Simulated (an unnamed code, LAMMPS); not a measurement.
# How settings change the result for amorphous Hg33S25Se8 (66 atoms), part 2 of 2

One fixed geometry of amorphous Hg33S25Se8 (66 atoms) is solved on a ladder of settings. A setting counts as converged where the r.m.s. difference of forces stays under 1 % of the r.m.s. force.

unnamed code; Kohn-Sham DFT, PBE, PAW (set soft_2, large core), plane waves.

The cell: 33 Hg, 25 S and 8 Se. The quench rate of 1000 K/ps is orders of magnitude faster than experiment. The network of bonds at the start is that of the classical potential that made the cell. Sampling is at Γ alone, for a cell whose shortest periodic width is 12 Å. The levels lack spin–orbit coupling.

So far. Step 4 (Cutoff 600 eV): Forces differ from the reference by 0.28 meV/Å r.m.s., 0.075 % of their size, well within a tolerance of 1 %; the energy by -1.00 meV/atom.

**5. Dispersion D3(BJ)**

Semilocal functionals miss long-range dispersion, so a term for it is added. Such a term doesn't depend on the density, so the levels stay.

This step: Kohn-Sham DFT, PBE+D3(BJ), PAW (set soft_2, large core), plane waves (unnamed code).

File input.yaml:

```yaml
crystal:
  lattice:
    - [12.034, 0.0, 0.0]
    - [0.0, 12.034, 0.0]
    - [0.0, 0.0, 12.034]
  atoms:
    [... the 66 atom lines of step 3 ...]
kpoints:
  mp_grid: { grid: [1, 1, 1] }
hamiltonian:
  xc: pbe
  pseudopotentials: { kind: paw, core: large }
  dispersion: d3bj
scf:
  occupations: { method: gaussian, width: 0.025 }
output:
  forces: true
  stress: true
  populations: true
  dos:
    method: { smearing: { sigma: 0.1 } }
    de: 0.1
    projected: { site_lists: { Hg: [Hg], S: [S], Se: [Se] } }
  eigenvalues: true
```

Launch:

```sh
$ dft run input.yaml --threads 4 --pin off --max-ram 8192MiB --backend cpu --events-out ev --progress --plain --runs-dir out
```

Numbers of over 12 decimals in the logs are rounded to 6 here.

Output:

```text
[...]
Crystal: 66 atoms, lattice volume = 1742.730 Å³
Basis set: ecut = 420 eV, 34049 PW (Γ), exchange–correlation on 162×162×162 points (8 copies of the dense FFT grid, shifted against one another)
Bands: 363, of which v1, the nominal top of the filled ones, is band 297 counted from 1 (296 counted from 0)
Symmetry: 1 space group operations
[...]
k-points: 1
[...]
SCF iter   1: F=—  HF=-406477.766646 eV  |F-HF|=—  |Δ(HF+E_count)|=         —  Δρ=2.24e-2  dr2=2.43e1  ethr=3.10e-3  ⟨swp⟩=9.0  Hψ=1766  notcnv=0  defer=20
[...]
SCF iter  17: F=—  HF=-406474.274785 eV  |F-HF|=—  |Δ(HF+E_count)|=   5.37e-8  Δρ=1.60e-6  dr2=1.15e-7  ethr=9.57e-11  ⟨swp⟩=3.0  Hψ=690  notcnv=0  defer=54
SCF iter  18: F=-406474.274785 eV  HF=-406474.274785 eV  |F-HF|=4.31e-8  |Δ(HF+E_count)|=   9.02e-9  Δρ=1.04e-6  dr2=5.08e-8  ethr=1.68e-11  ⟨swp⟩=13.0  Hψ=1976  notcnv=0
SCF 1 converged in 18 iterations: F = -406474.274785 eV  dr2 = 5.08e-8
[...]
SCF converged after 18 iterations
Free energy (F): -406474.274785 eV
[...]
Internal energy: -406474.247234 eV  (E = F + TS)
E sigma→0 (E₀):  -406474.261009 eV
Entropy (-TS):   -0.027551 eV (-0.417 meV/atom)
Fermi energy:    6.716719 eV
[...]
Σ components = -406474.274785   (vs F -406474.274785, Δ=0.00e0)
--- Forces (eV/Å), atoms counted from 1 ---
  atom   1  Hg    -0.20570771    -0.08264198     0.45864805
  atom   2  Hg     0.20856946     0.34565472     0.01770417
  atom   3  Hg     0.64798473     0.43152468    -0.21136362
  atom   4  Hg    -0.28496952    -0.16008117    -0.10271067
[...]
atom  66  Se    -0.00808886    -0.21464072     0.29257396
  max |Σ_I F_I| component: 2.71e-5 eV/Å
--- Stress (GPa, compression-positive) ---
       -1.503775      -0.109286       0.165774
       -0.109286      -2.551679      -0.071797
        0.165774      -0.071797      -2.264230
  P = ⅓ Tr σ = -2.1066 GPa (-21.066 kbar)
--- Band table (eV) ---
[...]
--- Löwdin populations: 66 sites ---
  site symbol       q [e]
     0     Hg     11.1099
     1     Hg     11.1560
     2     Hg     11.2826
[...]
65     Se      6.8527
  spilling = 0.010570 (of n_electrons = 594.000000)
```

Wall time 1.9 min (4 threads of Arm Neoverse N1, shared host); peak memory 2.1 GiB; 5.2 min of CPU time.

Forces differ from the reference by 8.6 meV/Å r.m.s., 2.3 % of their size; the pressure by -2.0 GPa.

**6. Cutoff 250 eV**

The basis is cut, and this run measures the price in accuracy. It goes from 420 to 250 eV.

This step: Kohn-Sham DFT, PBE, PAW (set soft_2, large core), plane waves (unnamed code).

input.yaml, as its differences from that of step 5:

```diff
@@ -12,3 +12,2 @@
   pseudopotentials: { kind: paw, core: large }
-  dispersion: d3bj
 scf:
@@ -24 +23,3 @@
   eigenvalues: true
+basis:
+  ecutwfc: "250 eV"
```

Output:

```text
Warning: basis.ecutwfc = 250 eV is below the records' recommended 420 eV, and the density's cutoff is lower with it unless basis.ecutrho_ratio is high enough to keep the records' density cutoff: compare with a run at a higher cutoff
[...]
Crystal: 66 atoms, lattice volume = 1742.730 Å³
Basis set: ecut = 250 eV, 15515 PW (Γ), exchange–correlation on 128×128×128 points (8 copies of the dense FFT grid, shifted against one another)
Bands: 363, of which v1, the nominal top of the filled ones, is band 297 counted from 1 (296 counted from 0)
Symmetry: 1 space group operations
[...]
k-points: 1
[...]
SCF iter   1: F=—  HF=-406427.718878 eV  |F-HF|=—  |Δ(HF+E_count)|=         —  Δρ=2.17e-2  dr2=2.51e1  ethr=3.10e-3  ⟨swp⟩=9.0  Hψ=1751  notcnv=0
[...]
SCF iter  18: F=-406423.982177 eV  HF=-406423.982177 eV  |F-HF|=3.29e-8  |Δ(HF+E_count)|=   1.18e-8  Δρ=9.26e-7  dr2=3.89e-8  ethr=1.68e-11  ⟨swp⟩=12.0  Hψ=1774  notcnv=0
SCF 1 converged in 18 iterations: F = -406423.982177 eV  dr2 = 3.89e-8
[...]
SCF converged after 18 iterations
Free energy (F): -406423.982177 eV
[...]
Internal energy: -406423.954630 eV  (E = F + TS)
E sigma→0 (E₀):  -406423.968404 eV
Entropy (-TS):   -0.027547 eV (-0.417 meV/atom)
Fermi energy:    6.723354 eV
[...]
--- Forces (eV/Å), atoms counted from 1 ---
  atom   1  Hg    -0.22457946    -0.09193956     0.44171768
  atom   2  Hg     0.22019641     0.38566078    -0.03805892
  atom   3  Hg     0.70480219     0.40588766    -0.20289478
  atom   4  Hg    -0.29954372    -0.18500151    -0.07486158
  atom   5  Hg     0.08834731     0.22599781     0.37031630
  atom   6  Hg    -0.14901131     0.46652348    -0.48383783
  atom   7  Hg    -0.00898481     0.44138034     0.14830277
  atom   8  Hg    -0.03933041    -0.31223806    -0.15470305
  atom   9  Hg     0.32344899    -0.15879088    -0.38525140
  atom  10  Hg     0.14369577    -0.19955088     0.05796272
  atom  11  Hg    -0.57566089    -0.51840071     0.68756233
  atom  12  Hg    -0.20149481    -0.47704456    -0.13662137
  atom  13  Hg     0.00832974     0.23132213    -0.43909555
  atom  14  Hg     0.15646805    -0.01931606    -0.00560017
[...]
atom  65  Se    -0.02977885     0.22179175    -0.13541163
  atom  66  Se     0.02622428    -0.22904974     0.28590372
  max |Σ_I F_I| component: 1.16e-5 eV/Å
--- Stress (GPa, compression-positive) ---
        0.665635      -0.129572       0.172892
       -0.129572      -0.371462      -0.066256
        0.172892      -0.066256      -0.106245
  P = ⅓ Tr σ = 0.0626 GPa (0.626 kbar)
--- Band table (eV) ---
[...]
--- Löwdin populations: 66 sites ---
  site symbol       q [e]
     0     Hg     11.1100
     1     Hg     11.1571
     2     Hg     11.2839
[...]
65     Se      6.8574
  spilling = 0.010432 (of n_electrons = 594.000000)
```

It took 50 s on 4 threads; peak memory 1.1 GiB.

The program notes that the cutoff lies under the one recommended for these potentials.

Forces differ from the reference by 21 meV/Å r.m.s., 5.5 % of their size, far over a tolerance of 1 %; the energy by +443 meV/atom and the pressure by +0.13 GPa. The setting is coarser than the default on purpose.

**7. Functional RPBE**

This functional strengthens the gradient correction of exchange, which tends to weaken binding against PBE.

This step: Kohn-Sham DFT, RPBE, PAW (set soft_2, large core), plane waves (unnamed code).

input.yaml, the sections that differ from step 6:

```yaml
hamiltonian:
  xc: rpbe
  pseudopotentials: { kind: paw, core: large }
output:
  forces: true
  stress: true
  populations: true
  dos:
    method: { smearing: { sigma: 0.15 } }
    de: 0.1
    projected: { site_lists: { Hg: [Hg], S: [S], Se: [Se] } }
  eigenvalues: true
# crystal, kpoints, scf: as in step 6
# basis: removed
```

Output:

```text
[...]
Crystal: 66 atoms, lattice volume = 1742.730 Å³
Basis set: ecut = 420 eV, 34049 PW (Γ), exchange–correlation on 162×162×162 points (8 copies of the dense FFT grid, shifted against one another)
Bands: 363, of which v1, the nominal top of the filled ones, is band 297 counted from 1 (296 counted from 0)
Symmetry: 1 space group operations
[...]
k-points: 1
[...]
SCF iter   1: F=—  HF=-407073.190121 eV  |F-HF|=—  |Δ(HF+E_count)|=         —  Δρ=2.35e-2  dr2=2.40e1  ethr=3.10e-3  ⟨swp⟩=9.0  Hψ=1766  notcnv=0  defer=20
[...]
SCF iter  17: F=—  HF=-407069.851158 eV  |F-HF|=—  |Δ(HF+E_count)|=   2.82e-8  Δρ=1.74e-6  dr2=1.38e-7  ethr=5.75e-11  ⟨swp⟩=2.0  Hψ=562  notcnv=0  defer=54
SCF iter  18: F=-407069.851158 eV  HF=-407069.851158 eV  |F-HF|=4.92e-8  |Δ(HF+E_count)|=   1.17e-8  Δρ=1.12e-6  dr2=5.86e-8  ethr=1.68e-11  ⟨swp⟩=13.0  Hψ=2061  notcnv=0
SCF 1 converged in 18 iterations: F = -407069.851158 eV  dr2 = 5.86e-8
[...]
SCF converged after 18 iterations
Free energy (F): -407069.851158 eV
[...]
Internal energy: -407069.823550 eV  (E = F + TS)
E sigma→0 (E₀):  -407069.837354 eV
Entropy (-TS):   -0.027608 eV (-0.418 meV/atom)
Fermi energy:    6.859323 eV
[...]
Σ components = -407069.851158   (vs F -407069.851158, Δ=0.00e0)
--- Forces (eV/Å), atoms counted from 1 ---
  atom   1  Hg    -0.23059921    -0.08847759     0.44329798
  atom   2  Hg     0.20627804     0.35735433    -0.00161952
  atom   3  Hg     0.68860455     0.35767172    -0.25994413
  atom   4  Hg    -0.27269691    -0.15492480    -0.04554445
[...]
atom  66  Se    -0.03511450    -0.23361962     0.26576545
  max |Σ_I F_I| component: 1.63e-5 eV/Å
--- Stress (GPa, compression-positive) ---
        2.647865      -0.086262       0.157095
       -0.086262       1.533682      -0.088380
        0.157095      -0.088380       1.848708
  P = ⅓ Tr σ = 2.0101 GPa (20.101 kbar)
--- Band table (eV) ---
[...]
--- Löwdin populations: 66 sites ---
  site symbol       q [e]
     0     Hg     11.1019
     1     Hg     11.1501
     2     Hg     11.2787
[...]
65     Se      6.8656
  spilling = 0.010265 (of n_electrons = 594.000000)
```

It took 1.8 min on 4 threads; peak memory 2.1 GiB; 4.9 min of CPU time.

Forces differ from the reference by 22 meV/Å r.m.s., 5.8 % of their size; the pressure by +2.1 GPa.

**8. All settings compared**

Differences are against the plane-wave reference (Kohn-Sham DFT, PBE, PAW (set soft_2, large core), plane waves), whose r.m.s. force component is 0.377 eV/Å. Energies are set beside the reference only for runs with its functional, potentials and electron count. The program adds a Pulay correction for the finite basis to its stress, so pressure follows the cutoff otherwise than in a code without one. Times are for 4 threads of Arm Neoverse N1, shared host. The reference's time includes grids, which some other runs skip.

| run | Δ force, r.m.s. (meV/Å) | share of r.m.s. force (%) | Δ energy (meV/atom) | Δ pressure (GPa) | cycles | time | host memory (GiB) |
| --- | --- | --- | --- | --- | --- | --- | --- |
| reference | - | - | - | - | 18 | 2.4 min | 2.1 |
| cutoff 600 eV | 0.282 | 0.0746 | -0.998 | -0.0037 | 18 | 2.8 min | 3.2 |
| dispersion D3(BJ) | 8.60 | 2.28 | - | -2.04 | 18 | 1.9 min | 2.1 |
| cutoff 250 eV | 20.6 | 5.46 | 443 | 0.127 | 18 | 50 s | 1.1 |
| functional RPBE | 21.8 | 5.77 | - | 2.07 | 18 | 1.8 min | 2.1 |

**9. What the reference run shows**

With the settings judged, the reference run is read for its physics.

Length of the force by element:

| element | coordination | atoms | mean length of the force (eV/Å) | spread | least | most |
| --- | --- | --- | --- | --- | --- | --- |
| Hg | all | 33 | 0.501 | 0.177 | 0.173 | 1.02 |
| S | all | 25 | 0.729 | 0.366 | 0.189 | 1.64 |
| Se | all | 8 | 0.421 | 0.324 | 0.106 | 0.975 |

Löwdin charges by element (they lack the spilled electrons, 0.095 e an atom on average):

| element | coordination | atoms | mean charge (e) | spread | least | most |
| --- | --- | --- | --- | --- | --- | --- |
| Hg | all | 33 | 0.911 | 0.106 | 0.621 | 1.08 |
| S | all | 25 | -0.710 | 0.115 | -0.903 | -0.401 |
| Se | all | 8 | -0.758 | 0.106 | -0.867 | -0.597 |

Density of states as counts of states in windows of 1 eV (from the Fermi level), total and the larger projections:

| from (eV) | to (eV) | total | Hg d | S p | Hg s | Se p | S s |
| --- | --- | --- | --- | --- | --- | --- | --- |
| -14 | -13 | 13.1 | 0.5 | 0.1 | 1.4 | 0.0 | 2.4 |
| -13 | -12 | 40.6 | 2.0 | 0.5 | 2.2 | 0.1 | 30.5 |
| -12 | -11 | 12.3 | 0.6 | 0.3 | 0.4 | 0.0 | 10.8 |
| -11 | -8 | 0.0 | 0.0 | 0.0 | 0.0 | 0.0 | 0.0 |
| -8 | -7 | 49.3 | 41.2 | 4.0 | 1.5 | 2.4 | 0.1 |
| -7 | -6 | 269.0 | 251.0 | 9.6 | 3.3 | 3.1 | 1.3 |
| -6 | -5 | 24.7 | 14.5 | 3.3 | 4.4 | 1.4 | 0.8 |
| -5 | -4 | 37.4 | 6.7 | 11.7 | 12.5 | 4.5 | 1.2 |
| -4 | -3 | 25.6 | 2.6 | 12.5 | 5.0 | 4.1 | 0.6 |
| -3 | -2 | 40.6 | 3.5 | 25.2 | 2.1 | 7.7 | 0.5 |
| -2 | -1 | 49.2 | 4.1 | 30.3 | 2.1 | 10.3 | 0.4 |
| -1 | 0 | 30.7 | 1.5 | 20.2 | 2.7 | 4.4 | 0.3 |
| 0 | 1 | 28.4 | 0.7 | 13.7 | 8.0 | 3.2 | 0.3 |
| 1 | 2 | 24.3 | 0.3 | 7.9 | 10.0 | 2.9 | 0.3 |
| 2 | 3 | 15.3 | 0.1 | 4.7 | 6.3 | 1.6 | 0.1 |
| 3 | 4 | 20.3 | 0.1 | 1.3 | 1.3 | 0.5 | 0.0 |
| 4 | 5 | 32.8 | 0.1 | 1.2 | 0.8 | 0.4 | 0.0 |

The curve was stored every 0.100 eV, coarse against its broadening of 0.08 eV, so these counts are rough.

The levels nearest the highest filled one (over half full), pooled over k-points and spins:

| level less the highest filled one (eV) | occupation |
| --- | --- |
| -0.374 | 2 |
| -0.338 | 2 |
| -0.250 | 2 |
| -0.138 | 2 |
| -0.0951 | 2 |
| 0 | 1.24 |
| 0.0113 | 0.743 |
| 0.0484 | 0.015 |
| 0.126 | 0 |
| 0.184 | 0 |
| 0.207 | 0 |
| 0.282 | 0 |

Electrostatic potential energy in the bc plane at fractional x = 0.094, with atoms of Hg and S and Se within 0.2 Å of it. With pseudopotentials it is smooth inside the atoms' cores, unlike the true potential.

Values in eV, 13 rows by 16 columns, each cell a mean:
```
  9   5 -12  -3   9   5   1   8  10   7  -1   5  10  11   8   6
 11  10   9  10   9   9  11  11  11   9   6   8  11  11  11  11
 11  10   9   5 -18 -17   7  10  11  11  10  10  11  10  10  11
 10  11  10   6 -18 -17   6   8  10   9  -4  -7   7  -4 -18   1
  9  10  10  10   9   9  10   9   9   8   0   0   6 -24 -42 -13
 -5  -1   9  10  10  11  11  10   5 -17 -14   7   9   3  -4   4
-43 -38   4   8   8  10  10  10  -5 -42 -39   2  10  10   9  -2
-14  -9   4 -19 -28  -1  10  10   7  -6  -4   9  10   9   8   6
  9  10   5 -31 -41  -7  10  11  11  11  11  11  10   6   2   6
 10  11   9   4   1   8  11  11  11  10  10  11   8   6   6   9
  9  11  11  11  10  10  10  11   7 -16 -15   8  10   9   7   6
 -7   8   3   7   9   3  -3   7   5 -21 -20   7  11   8 -21 -36
 -9  -5 -27 -18   6 -15 -32   0  10   7   6   9  11   7 -24 -39
```
Columns run along b (12.0 Å; values clipped at the 3rd and 97th percentile), rows up along c (12.0 Å). Atoms in or near the plane, at fractional coordinates: Hg at (0.61, 0.50), Hg at (0.25, 0.36), Hg at (0.95, 0.07), S at (0.30, 0.76), S at (0.16, 0.02), S at (0.62, 0.14), Se at (0.05, 0.48).

Valence density in the bc plane at fractional x = 0.094, with atoms of Hg and S and Se within 0.2 Å of it. It is the smooth field of the valence electrons, not physical close to the nuclei.

Ten even steps from '0' (0.0 e/Å³) to '9' (3.8 e/Å³), each cell a mean:
```
0001222100001110000001110000000010
0000111000000000000001110000000000
0000000000000000000000000000000000
0000000000100000000000000000000000
0000000012221000000000000000000000
0000000122122100000000010000000000
0000000012221000000001121100123210
0000000001110000000001122101379741
0000000000000000000000111001389841
0000000000000000000011100000134310
1111000000000000001366310000000000
1111100000000000002799830000000001
1001100000000000002699720000000001
1111101243200000000133100000000001
0000002799620000000000000000000000
0000002799720000000000000000001100
0000001355210000000000000000011000
0000000000000000000000000000000000
0000000000000000000011100000000000
0000000000000000001222210000000000
1000000000000000001211220000001232
4100111000001210001222210000014898
5111222210024541000011100000015999
2112201210024541000000000000002565
```
Columns run along b (12.0 Å), rows up along c (12.0 Å). Atoms in or near the plane, at fractional coordinates: Hg at (0.61, 0.50), Hg at (0.25, 0.36), Hg at (0.95, 0.07), S at (0.30, 0.76), S at (0.16, 0.02), S at (0.62, 0.14), Se at (0.05, 0.48).

Mean Löwdin charges: Hg +0.91, S -0.71, Se -0.76 e (they miss 1.1 % of the electrons, so they add up to more than the cell's charge). Within 0.4 eV of the Fermi level the largest share is S p (64 % of the projected weight).

**10. Distances and neighbours**

These statistics describe the geometry on which the runs were made.

Density 7.67 g/cm³, 26.41 Å³ an atom.

Pair distribution functions g(r), in bins of 0.2 Å:

| r (Å) | total | Hg-Hg | Hg-S | Hg-Se | S-S | S-Se | Se-Se |
| --- | --- | --- | --- | --- | --- | --- | --- |
| 2.50 | 0.82 | 0.00 | 2.17 | 0.00 | 0.00 | 0.00 | 0.00 |
| 2.70 | 3.40 | 0.00 | 6.44 | 7.57 | 0.00 | 0.48 | 0.00 |
| 2.90 | 0.96 | 0.00 | 1.10 | 3.24 | 1.02 | 0.00 | 0.00 |
| 3.10 | 0.93 | 0.25 | 0.70 | 0.57 | 3.47 | 0.00 | 2.15 |
| 3.30 | 0.70 | 1.15 | 0.32 | 0.47 | 1.23 | 0.33 | 1.96 |
| 3.50 | 0.80 | 1.67 | 0.33 | 0.42 | 1.07 | 0.00 | 3.49 |
| 3.70 | 0.61 | 1.11 | 0.49 | 0.18 | 0.84 | 0.00 | 0.00 |
| 3.90 | 1.15 | 2.25 | 0.56 | 0.70 | 0.58 | 2.03 | 1.37 |
| 4.10 | 1.26 | 1.92 | 0.90 | 0.79 | 1.59 | 1.24 | 0.00 |
| 4.30 | 1.45 | 1.79 | 1.14 | 0.58 | 2.15 | 1.90 | 1.22 |
| 4.50 | 1.33 | 1.58 | 1.25 | 0.91 | 0.54 | 2.22 | 5.26 |
| 4.70 | 1.12 | 0.76 | 0.95 | 1.18 | 1.72 | 1.72 | 1.96 |
| 4.90 | 0.80 | 0.63 | 0.77 | 0.87 | 1.21 | 0.43 | 1.81 |
| 5.10 | 0.77 | 0.59 | 0.94 | 0.80 | 0.93 | 0.39 | 0.00 |
| 5.30 | 0.78 | 0.59 | 0.75 | 1.12 | 0.95 | 0.85 | 0.00 |
| 5.50 | 0.97 | 0.84 | 1.11 | 1.47 | 0.67 | 0.57 | 0.72 |
| 5.70 | 0.92 | 0.71 | 1.16 | 1.29 | 0.75 | 0.43 | 0.00 |
| 5.90 | 0.76 | 0.65 | 0.82 | 0.99 | 0.64 | 0.60 | 1.24 |

Bonds by pair of elements; cutoffs follow the first minimum of g(r), held within bounds set by covalent radii, and pairs that aren't listed don't count as bonded:

| pair A-B | cutoff (Å) | bonds | mean length (Å) | spread (Å) | shortest (Å) | B about A | A about B |
| --- | --- | --- | --- | --- | --- | --- | --- |
| Hg-S | 3.15 | 90 | 2.72 | 0.148 | 2.54 | 2.73 | 3.6 |
| Hg-Se | 3.18 | 33 | 2.76 | 0.102 | 2.61 | 1 | 4.12 |

The cutoff for Hg-S falls short of the minimum of g(r), so counts run low and odd coordinations can be artefacts.

How many atoms have how many bonded neighbours:

| element | mean | 2 | 3 | 4 | 5 | 6 |
| --- | --- | --- | --- | --- | --- | --- |
| Hg | 3.73 | 2 | 10 | 16 | 5 | 0 |
| S | 3.6 | 4 | 7 | 9 | 5 | 0 |
| Se | 4.12 | 0 | 2 | 4 | 1 | 1 |

Rings of the network by King's shortest-path rule, up to 12 atoms, one path for each pair of neighbours; H, halogens, alkali and alkaline-earth atoms are left out, and the last column divides by all other atoms, bonded or not:

| ring size (atoms) | rings | per network atom |
| --- | --- | --- |
| 4 | 20 | 0.303 |
| 6 | 59 | 0.894 |
| 8 | 56 | 0.848 |
| 10 | 11 | 0.167 |

First main peaks of g(r), for some of the pairs, lie near 2.6 Å (Hg-S), 2.7 Å (Hg-Se) and 3.1 Å (S-S). Rings of 6 atoms are the most common (40 % of those counted); sizes run from 4 to 10.

The surroundings of Se66, picked at random, nearest first, numbered as they follow in the input and with coordinates relative to it.

| atom | x | y | z | distance (Å) | bonds | Löwdin charge (e) | Fx | Fy | Fz (eV/Å) |
| --- | --- | --- | --- | --- | --- | --- | --- | --- | --- |
| Se66 | 0.00 | 0.00 | 0.00 | 0.00 | 4 | -0.85 | -0.01 | -0.23 | 0.28 |
| Hg24 | 2.28 | -0.15 | -1.26 | 2.61 | 4 | 1.03 | 0.52 | -0.22 | -0.37 |
| Hg11 | -1.56 | -2.06 | -0.70 | 2.68 | 2 | 0.62 | -0.58 | -0.49 | 0.68 |
| Hg18 | 0.76 | -0.53 | 2.52 | 2.68 | 3 | 0.85 | 0.32 | 0.17 | 0.37 |
| Hg9 | -1.87 | 1.53 | -1.37 | 2.78 | 4 | 0.84 | 0.33 | -0.16 | -0.36 |
| Hg8 | 1.32 | 2.73 | 1.40 | 3.34 | 4 | 0.92 | -0.05 | -0.31 | -0.13 |
| Se59 | 0.49 | 3.22 | -1.20 | 3.47 | 3 | -0.61 | -0.96 | 0.04 | -0.06 |
| Hg6 | -0.19 | -1.12 | -3.63 | 3.81 | 4 | 0.93 | -0.12 | 0.47 | -0.53 |
| S37 | -1.51 | 0.25 | 3.57 | 3.88 | 3 | -0.59 | -0.59 | -0.50 | 0.09 |
| S38 | 3.50 | -1.74 | 0.47 | 3.94 | 3 | -0.69 | -0.18 | -0.46 | -0.61 |
| S50 | 3.10 | 0.88 | 2.32 | 3.97 | 5 | -0.74 | -1.28 | 0.24 | 0.99 |
| S57 | -3.03 | -0.80 | -2.49 | 4.01 | 5 | -0.76 | 0.65 | 0.82 | -0.25 |
| Hg15 | -1.71 | -2.68 | 2.61 | 4.11 | 3 | 0.82 | -0.36 | -0.01 | 0.12 |
| S35 | 3.53 | 2.16 | -0.75 | 4.20 | 4 | -0.76 | 0.53 | 0.44 | -0.05 |

The column of bonds counts only the pairs Hg-S within 3.15 Å, Hg-Se within 3.18 Å; other neighbours, such as metal atoms beside each other in a compound, aren't counted, and periodic images can show an atom twice.

**11. What came out**

```json
{
  "free energy per atom": "-6158.3820 eV/atom",
  "pressure": "-0.06446 GPa",
  "r.m.s. force component": "0.3775 eV/Å",
  "wall time of the 5 DFT runs": "9.7 min"
}
```

What this shows: Tightening the reference moves its forces by 0.075 % with a cutoff of 600 eV, within the tolerance. No finished run tests a denser k-mesh on its own, so convergence there is open, and in a cell without a clear gap sampling can be the largest error. Of the other numerical variants, cutoff 250 eV (5.5 %) lies over 1 %. Among the changes of functional, dispersion, potentials or spin set against this reference, functional RPBE moves the forces most, by 22 meV/Å r.m.s. (5.8 %).

2 levels are partly filled, by over 2 % (at Γ alone): at this level the cell shows no clear gap. Levels of broken or missing bonds inside a gap of the host would look the same.

Caveats: The geometry was minimised with a classical potential after classical dynamics and isn't relaxed at this level: its force components are 0.38 eV/Å r.m.s.

[Logs are printed without paths, hosts, clocks, repeated set-up lines and the standing remarks that a program may print on its own settings, such as how far it seeks lower states.]

[Hosts, paths, dates, database ids (printed as entryN), source tags and the programs' standing remarks are cut or masked in the printed files.]
